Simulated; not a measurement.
Records of electronic-structure calculations.

**Simulated STM of Ir(100)-(2x1)-Ag surface alloy**

The cell holds 8 atoms: 7 Ir and 1 Ag. Cell: a = 5.431 Å, b = 2.715 Å, c = 23.124 Å, α = 90.0°, β = 90.0°, γ = 90.0°. Vacuum lies along c.

```xyz
8
Lattice="5.4306 0.0000 0.0000 0.0000 2.7153 0.0000 0.0000 0.0000 23.1240" Properties=species:S:1:pos:R:3
Ir    1.3576    1.3576    8.5000
Ir    4.0729    1.3576    8.5000
Ir    0.0000    0.0000   10.4200
Ir    2.7153    0.0000   10.4200
Ir    1.3644    1.3576   12.3584
Ir    4.0662    1.3576   12.3584
Ir    0.0000    0.0000   14.1630
Ag    2.7153    0.0000   14.6171
```

| Item | Value |
| --- | --- |
| method | plane-wave DFT, PBE, built-in PAW; Tersoff-Hamann images (and 4 further levels or steps) |
| program | unnamed code |
| settings of one run | cutoff 420 eV, 12×22×1 k-mesh, Fermi-Dirac occupations, smearing width 0.05 eV, surface Ir(100)-(2x1)-Ag surface alloy, biases (-0.2, -0.7, -1.5, 0.2, 0.7, 1.5) V, heights (3.5) Å, PAW set soft 2 |
| cost | 6 runs, 9.8 min in all on 4 threads of Intel Xeon Platinum 8259CL at 2.50GHz (Skylake/Cascade Lake), shared host (the runs of this entry) |
| notes | The program’s warnings: xc potential rough in thin density. The in-plane cell was held at the value typed in, not relaxed. Spin-orbit coupling is left out, which matters for the bands of elements this heavy. |
| work function | 5.04 eV |
| filled states, sample bias -0.2 V, setpoint the mean density at 3.5 Å | corrugation 0.083 Å, highest over Ag |
| filled states, sample bias -0.7 V, setpoint the mean density at 3.5 Å | corrugation 0.10 Å, highest over Ir |
| filled states, sample bias -1.5 V, setpoint the mean density at 3.5 Å | corrugation 0.053 Å, highest over Ag |
| empty states, sample bias +0.2 V, setpoint the mean density at 3.5 Å | corrugation 0.16 Å, highest over Ag |
| empty states, sample bias +0.7 V, setpoint the mean density at 3.5 Å | corrugation 0.18 Å, highest over Ag |
| empty states, sample bias +1.5 V, setpoint the mean density at 3.5 Å | corrugation 0.26 Å, highest over Ag |

The bright spots lie over Ag or, by bias and height, over Ir in the filled states and over Ag in the empty states, with corrugations from 0.053 to 0.26 Å. Between 3 and 5 Å the density falls as exp(−2κz) with κ from 1.10 to 1.24 Å⁻¹, so the current drops by a factor of 9.0 to 12 per ångström.

[Logs are printed without paths, hosts, clocks, repeated set-up lines and the standing remarks that a program may print on its own settings, such as how far it seeks lower states.]

[Hosts, paths, dates, database ids (printed as entryN), source tags and the programs' standing remarks are cut or masked in the printed files.]
